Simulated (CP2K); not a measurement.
## NEXAFS of mercaptoacetaldehyde from linear-response TDDFT

Where do the core excitations of mercaptoacetaldehyde lie (S L₂,₃ and C K edges), and which settings decide that?

Program: CP2K 2026.2. Level of theory: linear-response TDDFT with core-valence separation, all-electron GAPW. Results are calculated unless marked as measured.

**1. Set-up**

Bond lengths: O1–C2 1.229 Å, C2–C3 1.504 Å, C3–S4 1.811 Å, C2–H5 1.104 Å, C3–H6 1.093 Å, C3–H7 1.093 Å, S4–H8 1.341 Å. Angles: O1–C2–C3 123.2°, O1–C2–H5 120.3°, C3–C2–H5 116.2°, C2–C3–S4 109.7°, C2–C3–H6 108.8°, C2–C3–H7 109.7°, S4–C3–H6 109.5°, S4–C3–H7 109.6°, H6–C3–H7 109.5°, C3–S4–H8 96.5°.

**2. Geometry**

The start structure is a rough guess, built from the bonding pattern.

run.inp reads:

```
&GLOBAL
  PROJECT mol
  RUN_TYPE GEO_OPT
  PRINT_LEVEL LOW
  PREFERRED_DIAG_LIBRARY SCALAPACK
&END GLOBAL
&MOTION
  &GEO_OPT
    OPTIMIZER BFGS
    MAX_ITER 60
    MAX_FORCE 6.0E-4
    MAX_DR 6.0E-3
    RMS_DR 3.0E-3
  &END GEO_OPT
&END MOTION
&FORCE_EVAL
  &DFT
    BASIS_SET_FILE_NAME BASIS_MOLOPT_UZH
    POTENTIAL_FILE_NAME POTENTIAL_UZH
    CHARGE 0
    &MGRID
      CUTOFF 320
      REL_CUTOFF 40
    &END MGRID
    &SCF
      EPS_SCF 1.0E-6
      MAX_SCF 60
    &END SCF
    &XC
      &XC_FUNCTIONAL PBE
      &END XC_FUNCTIONAL
    &END XC
  &END DFT
  &SUBSYS
    &CELL
      ABC 12 12 12
      PERIODIC XYZ
    &END CELL
    &TOPOLOGY
      &CENTER_COORDINATES
      &END CENTER_COORDINATES
    &END TOPOLOGY
    &COORD
      O    -2.065200    0.285400   -0.796500
      C    -1.205700   -0.208000   -0.070000
      C     0.190400    0.338700    0.043000
      S     1.386000   -1.019700   -0.018800
      H    -1.459500   -1.042300    0.606900
      H     0.285600    0.866000    0.995600
      H     0.381400    1.034000   -0.778700
      H     2.486900   -0.254100    0.018400
    &END COORD
    &KIND O
      BASIS_SET TZV2P-MOLOPT-PBE-GTH-q6
      POTENTIAL GTH-PBE-q6
    &END KIND
    &KIND C
      BASIS_SET TZV2P-MOLOPT-PBE-GTH-q4
      POTENTIAL GTH-PBE-q4
    &END KIND
    &KIND S
      BASIS_SET TZV2P-MOLOPT-PBE-GTH-q6
      POTENTIAL GTH-PBE-q6
    &END KIND
    &KIND H
      BASIS_SET TZV2P-MOLOPT-PBE-GTH-q1
      POTENTIAL GTH-PBE-q1
    &END KIND
  &END SUBSYS
&END FORCE_EVAL
```

Command:

```console
$ OMP_NUM_THREADS=2 cp2k.psmp -i run.inp -o run.out
```

Numbers of over 12 decimals in the logs are rounded to 6 here.

The log of the run:

```text
 [... set-up and first SCF ...]
    14 DIIS/Diag.  0.45E-06    0.8     0.00000050       -39.9568336510 -7.67E-12
  *** SCF run converged in    14 steps ***
  Electronic density on regular grids:        -23.9999999971        0.0000000029
  Core density on regular grids:               23.9999999983       -0.0000000017
  Total charge density on r-space grids:        0.0000000012
  Total charge density g-space grids:           0.0000000012
  Overlap energy of the core charge distribution:               1.23071e-06
[...]
Total charge density on r-space grids:        0.0000000344
  Total charge density g-space grids:           0.0000000344
  Overlap energy of the core charge distribution:               1.13981e-06
  Self energy of the core charge distribution:                -98.003249
  Core Hamiltonian energy:                                     27.428287
  Hartree energy:                                              41.203560
  Exchange-correlation energy:                                -10.589818
  Total energy:                                               -39.961219
 ENERGY| Total FORCE_EVAL ( QS ) energy [hartree]            -39.961219
```

Wall time 8.5 min (2 threads of Arm Neoverse V1, shared host); peak memory 0.98 GiB; 16 min of CPU time.

The optimisation converged. Bond lengths (Å): O1–C2 1.219, C2–C3 1.513, C3–S4 1.832, C–H 1.096 to 1.118, S–H 1.352.

**3. S L₂,₃ edge, PBEh(45%), aug-cc-pVDZ**

One atom of each bonding pattern is excited: S4 (bonded to C and H).

run.inp reads:

```
&GLOBAL
  PROJECT mol
  RUN_TYPE ENERGY
  PRINT_LEVEL LOW
  PREFERRED_DIAG_LIBRARY SCALAPACK
&END GLOBAL
&FORCE_EVAL
  &DFT
    BASIS_SET_FILE_NAME EMSL_BASIS_SETS
    POTENTIAL_FILE_NAME POTENTIAL
    AUTO_BASIS RI_XAS MEDIUM
    CHARGE 0
    &MGRID
      CUTOFF 300
      REL_CUTOFF 50
      NGRIDS 5
    &END MGRID
    &QS
      METHOD GAPW
    &END QS
    &POISSON
      PERIODIC NONE
      PSOLVER WAVELET
    &END POISSON
    &SCF
      SCF_GUESS ATOMIC
      EPS_SCF 1.0E-07
      MAX_SCF 60
    &END SCF
    &RELATIVISTIC
      METHOD ZORA
      ZORA_TYPE MP
      TRANSFORMATION ATOM
    &END RELATIVISTIC
    &XC
      &XC_FUNCTIONAL
        &HYB_GGA_XC_PBEH
          _BETA 0.45
        &END HYB_GGA_XC_PBEH
      &END XC_FUNCTIONAL
      &HF
        FRACTION 0.45
        &MEMORY
          MAX_MEMORY 4800
        &END MEMORY
      &END HF
    &END XC
    &XAS_TDP
      &DONOR_STATES
        DEFINE_EXCITED BY_INDEX
        ATOM_LIST 4
        STATE_TYPES 2p
        N_SEARCH 8
        LOCALIZE
      &END DONOR_STATES
      TAMM_DANCOFF T
      N_EXCITED 16
      EXCITATIONS RCS_SINGLET
      EXCITATIONS RCS_TRIPLET
      SOC
      GRID S 150 200
      &KERNEL
        RI_REGION 3
        &XC_FUNCTIONAL
          &HYB_GGA_XC_PBEH
            _BETA 0.45
          &END HYB_GGA_XC_PBEH
        &END XC_FUNCTIONAL
        &EXACT_EXCHANGE
          FRACTION 0.45
        &END EXACT_EXCHANGE
      &END KERNEL
    &END XAS_TDP
    &LOCALIZE
    &END LOCALIZE
  &END DFT
  &SUBSYS
    &CELL
      ABC 12 12 12
      PERIODIC NONE
    &END CELL
    &TOPOLOGY
      &CENTER_COORDINATES
      &END CENTER_COORDINATES
    &END TOPOLOGY
    &COORD
      O    -2.050701    0.137217   -0.654994
      C    -1.081555   -0.051345    0.060777
      C     0.299347    0.501367   -0.215961
      S     1.465747   -0.889523   -0.466720
      H    -1.157995   -0.690084    0.975665
      H     0.649445    1.136688    0.609249
      H     0.292662    1.083509   -1.144894
      H     1.583049   -1.227828    0.836879
    &END COORD
    &KIND O
      BASIS_SET aug-cc-pVDZ
      POTENTIAL ALL
    &END KIND
    &KIND C
      BASIS_SET aug-cc-pVDZ
      POTENTIAL ALL
    &END KIND
    &KIND S
      BASIS_SET aug-cc-pVDZ
      POTENTIAL ALL
    &END KIND
    &KIND H
      BASIS_SET aug-cc-pVDZ
      POTENTIAL ALL
    &END KIND
  &END SUBSYS
&END FORCE_EVAL
```

The log of the run:

```text
[banner, memory and clock lines left out]
 [... set-up lines ...]
 [... banner ...]
 TOTAL NUMBERS AND MAXIMUM NUMBERS
  Total number of            - Atomic kinds:                                   4
                             - Atoms:                                          8
                             - Shell sets:                                    52
                             - Shells:                                        58
                             - Primitive Cartesian functions:                103
                             - Cartesian basis functions:                    140
                             - Spherical basis functions:                    132
  Maximum angular momentum of the orbital basis functions:                     2
 SCF PARAMETERS         Density guess:                                    ATOMIC
                        max_scf:                                              60
                        max_scf_history:                                       0
                        max_diis:                                              4
                        eps_scf:                                        1.00E-07
                        eps_scf_history:                                0.00E+00
                        eps_diis:                                       1.00E-01
                        eps_eigval:                                     1.00E-05
                        level_shift [a.u.]:                             0.000000
                        Mixing method:                           DIRECT_P_MIXING
                        No outer SCF
 Extrapolation method: initial_guess
 Number of electrons:                                                         40
 Number of occupied orbitals:                                                 20
 Number of molecular orbitals:                                                20
 Number of orbital functions:                                                132
 Number of independent orbital functions:                                    132
 SCF WAVEFUNCTION OPTIMIZATION
  Step     Update method      Time    Convergence         Total energy    Change
     1 P_Mix/Diag. 0.40E+00    8.5     0.40643767      -554.1462455173 -5.54E+02
     2 P_Mix/Diag. 0.40E+00    1.5     0.28088620      -553.7267789362  4.19E-01
     3 P_Mix/Diag. 0.40E+00    1.5     0.18640468      -553.5525320690  1.74E-01
     4 P_Mix/Diag. 0.40E+00    1.5     0.12056145      -553.4768237451  7.57E-02
     5 P_Mix/Diag. 0.40E+00    1.5     0.07620180      -553.4421276435  3.47E-02
     6 DIIS/Diag.  0.42E-02    1.5     0.04959582      -553.4253130035  1.68E-02
     7 DIIS/Diag.  0.10E-02    1.5     0.00104155      -553.4061482816  1.92E-02
     8 DIIS/Diag.  0.77E-03    1.5     0.00117126      -553.4061523284 -4.05E-06
     9 DIIS/Diag.  0.90E-03    1.5     0.00040689      -553.4061538184 -1.49E-06
    10 DIIS/Diag.  0.32E-03    1.5     0.00023109      -553.4061542401 -4.22E-07
    11 DIIS/Diag.  0.42E-04    1.5     0.00002521      -553.4061543145 -7.44E-08
    12 DIIS/Diag.  0.19E-04    1.5     0.00001025      -553.4061543177 -3.25E-09
    13 DIIS/Diag.  0.95E-05    1.5     0.00000640      -553.4061543181 -3.54E-10
    14 DIIS/Diag.  0.30E-05    1.5     0.00000351      -553.4061543182 -9.38E-11
    15 DIIS/Diag.  0.12E-05    1.5     0.00000139      -553.4061543182 -2.98E-11
    16 DIIS/Diag.  0.12E-05    1.5     0.00000030      -553.4061543182 -2.73E-12
    17 DIIS/Diag.  0.28E-06    1.5     0.00000020      -553.4061543182  2.27E-13
    18 DIIS/Diag.  0.23E-06    1.5     0.00000012      -553.4061543182 -4.55E-13
    19 DIIS/Diag.  0.10E-06    1.6     0.00000004      -553.4061543182 -1.14E-13
  *** SCF run converged in    19 steps ***
  Electronic density on regular grids:        -27.4881233143       12.5118766857
  Core density on regular grids:               40.0000000000       -0.0000000000
  Hard and soft densities (Lebedev):         -136.0645215819     -123.5526446887
  Total Rho_soft + Rho1_hard - Rho1_soft      -40.0000002075
  Total charge density (r-space):              -0.0000002075
  Total Rho_soft + Rho0_soft (g-space):        -0.0000000798
  Overlap energy of the core charge distribution:               3.69666e-06
  Self energy of the core charge distribution:               -308.721001
  Core Hamiltonian energy:                                   -249.361081
  Hartree energy:                                              92.826342
  Exchange-correlation energy:                                 -8.064927
  Hartree-Fock Exchange energy:                               -20.236394
  GAPW| Exc from hard and soft atomic rho1:                   -17.976198
  GAPW| local Eh = 1 center integrals:                        -41.872897
  Total energy:                                              -553.406154
  !===========================================================================!
  !                              XAS TDP                                      !
  !    Starting TDDFPT driven X-rays absorption spectroscopy calculations     !
  !===========================================================================!
  # Create and initialize the XAS_TDP environment
 LOCALIZE| The spread relative to a set of orbitals is computed
 LOCALIZE| Orbitals to be localized: Those with index between          1 and        8
 LOCALIZE| Spread defined by the Berry phase operator
 LOCALIZE| Optimal unitary transformation generated by Jacobi algorithm
  XAS_TDP| Reference calculation: Restricted Closed-Shell Kohn-Sham
  XAS_TDP| Tamm-Dancoff Approximation (TDA): On
  XAS_TDP| Transition Dipole Representation: VELOCITY
  XAS_TDP| EPS_PGF_XAS: 1.0E-05 (= EPS_PGF_ORB)
  XAS_TDP| EPS_FILTER: 1.0E-10
  XAS_TDP| Radial Grid(s) Info: Kind,  na,  nr
                                   S, 150, 200
  XAS_TDP| RI Region's Radius:  3.00 Ang
  XAS_TDP| XC Kernel Functional(s) used for the kernel:
 [... set-up lines ...]
  XAS_TDP| Exact Exchange Kernel: Yes
  EXACT_EXCHANGE| Scale: 0.450
  EXACT_EXCHANGE| Potential : Coulomb
  EXACT_EXCHANGE| EPS_SCREENING: 1.0E-08
  XAS_TDP| Overlap matrix occupation:  1.00
  # Localizing core orbitals for better identification
    Spread Functional     sum_in -w_i ln(|z_in|^2)    sum_in w_i(1-|z_in|^2)
                          sum_in w_i(1-|z_in|^2)/n
    Initial Spread (Berry) :                 1.2655496637        1.2618871365
                                             0.1577358921
    Localization by iterative Jacobi rotation
    Localization  for spin   1 converged in   2344 iterations
    Spread Functional     sum_in -w_i ln(|z_in|^2)    sum_in w_i(1-|z_in|^2)
                          sum_in w_i(1-|z_in|^2)/n
    Total Spread (Berry) :                   1.0571359928        1.0548208772
                                             0.1318526097
  # Diagonalize localized MOs wrt the KS matrix in the subspace of each excited
    atom for better donor state identification.
  # Assign the relevant subset of the    8  lowest energy MOs to excited atoms
                    Associated    Associated        Distance to   MO spread (Ang^2)
  Spin  MO index    atom index     atom kind    MO center (Ang)   -w_i ln(|z_ij|^2)
     1         1             4             S          3.815E-06           3.549E-03
     1         5             4             S          2.433E-03           7.623E-02
     1         6             4             S          1.983E-04           6.823E-02
     1         7             4             S          2.176E-03           6.817E-02
     1         8             4             S          6.480E-05           6.803E-02
  # Integrating the xc kernel on the atomic grids ...
      Excited atom, natoms in RI_REGION:
                 4                    6
  # Computing the RI 3-center Coulomb integrals ...
  # Computing the RI 3-center Exchange integrals for batch    1(/   1) of 1 atoms of kind: S
  # Start of calculations for donor state of type 2p for atom   4 of kind S
    The following localized MO(s) have been associated with the donor state(s)
    based on the overlap with the components of a minimal STO basis:
                                             Spin   MO index     overlap(sum)
                                                1          6          1.70467
                                                1          7          1.57341
                                                1          8          1.51051
    The next best overlap for spin 1 is 0.00516 for MO with index    5
    Mulliken population analysis retricted to the associated MO(s) yields:
                                                  Spin  MO index     charge
                                                     1         6      1.000
                                                     1         7      1.000
                                                     1         8      1.000
    Calculations done:
    First singlet XAS excitation energy (eV):                163.645549
    First triplet XAS excitation energy (eV):                163.479870
    First SOC XAS excitation energy (eV):                    163.111435
  !===========================================================================!
  !     End of TDDFPT driven X-rays absorption spectroscopy calculations      !
  !===========================================================================!
 ENERGY| Total FORCE_EVAL ( QS ) energy [hartree]           -553.406154
```

Elapsed: 43 s, on 2 threads; peak memory 1.3 GiB.

132 basis functions. The leading line of an atom is its first one with 35 % of the strongest within 2.5 eV of its lowest line over the strength cut. The first lines with a strength over 0.0003, states within 0.01 eV together:

```csv
atom,energy (eV),states,"strength, one atom"
S4 (bonded to C and H),163.29,1,0.0015
,163.54,1,0.0012
,164.09,1,0.0004
,164.11,1,0.0008
,164.24,1,0.0041
,164.29,1,0.0014
,164.34,1,0.0003
```

Broadened with Gaussians of full width 0.5 eV, alike atoms added (oscillator strength per eV; rows of zeros left out):

```csv
E (eV),sum
163.00,0.001
163.25,0.004
163.50,0.004
163.75,0.003
164.00,0.009
164.25,0.018
164.50,0.013
164.75,0.004
165.00,0.003
165.25,0.009
165.50,0.012
165.75,0.008
166.00,0.003
166.25,0.001
166.50,0.002
166.75,0.005
167.00,0.006
167.25,0.003
167.50,0.003
167.75,0.005
168.00,0.007
168.25,0.009
168.50,0.008
168.75,0.004
169.00,0.004
169.25,0.008
169.50,0.012
169.75,0.009
170.00,0.004
170.25,0.004
170.50,0.006
```

**4. GW2X correction, S L₂,₃ edge**

Changed: GW2X switched on. The orbitals of the earlier run with this functional and basis are copied in, so most of the SCF is skipped.

Edit run.inp of step 3 so:

```diff
@@ -25,3 +25,3 @@
     &SCF
-      SCF_GUESS ATOMIC
+      SCF_GUESS RESTART
       EPS_SCF 1.0E-07
@@ -72,2 +72,4 @@
       &END KERNEL
+      &GW2X
+      &END GW2X
     &END XAS_TDP
```

The log of the run:

```text
 [... SCF ...]
 Total energy:                                              -553.406154
 [...]
  # Start of calculations for donor state of type 2p for atom   4 of kind S
    The following localized MO(s) have been associated with the donor state(s)
    based on the overlap with the components of a minimal STO basis:
                                             Spin   MO index     overlap(sum)
                                                1          6          1.70467
                                                1          7          1.57341
                                                1          8          1.51051
    The next best overlap for spin 1 is 0.00516 for MO with index    5
    Mulliken population analysis retricted to the associated MO(s) yields:
                                                  Spin  MO index     charge
                                                     1         6      1.000
                                                     1         7      1.000
                                                     1         8      1.000
    - GW2X correction for donor MO with spin  1 and MO index    6:
                             iteration                convergence (eV)
                                     1                        8.789060
                                     2                        0.826086
                                     3                        0.003600
      Final GW2X shift for this donor MO (eV):   3.590671
    - GW2X correction for donor MO with spin  1 and MO index    7:
                             iteration                convergence (eV)
                                     1                        8.813849
[...]
Final GW2X shift for this donor MO (eV):   3.612835
    - GW2X correction for donor MO with spin  1 and MO index    8:
                             iteration                convergence (eV)
[...]
2                        0.848884
                                     3                        0.003814
      Final GW2X shift for this donor MO (eV):   3.651100
    Calculations done:
    First singlet XAS excitation energy (eV):                167.296591
    First triplet XAS excitation energy (eV):                167.074263
    First SOC XAS excitation energy (eV):                    166.725997
    Ionization potentials for XPS (GW2X + SOC):              172.666422
                                                             171.595563
                                                             171.493054
  !===========================================================================!
  !     End of TDDFPT driven X-rays absorption spectroscopy calculations      !
  !===========================================================================!
 ENERGY| Total FORCE_EVAL ( QS ) energy [hartree]           -552.098399
```

The job ended after 16 s (2 threads; peak memory 1.3 GiB; 26 s of CPU time).

The closing ENERGY line (-552.098 Ha) differs from the SCF total energy (-553.406 Ha); it is printed after the GW2X step and isn't used here.

The lowest line over the strength cut lies at 166.91 eV, against 163.29 eV (PBEh(45%), aug-cc-pVDZ).

Core ionisation energies at this level: S4 171.49/171.60/172.67 eV; the 2p½ level lies 1.12 eV above the 2p3/2 pair.

[end of part 1 of 2]

[Banner, clock and machine lines of the logs are left out without a mark of their own.]

[Logs are printed without paths, hosts, clocks, repeated set-up lines and the standing remarks that a program may print on its own settings, such as how far it seeks lower states.]

[Hosts, paths, dates, database ids (printed as entryN), source tags and the programs' standing remarks are cut or masked in the printed files.]
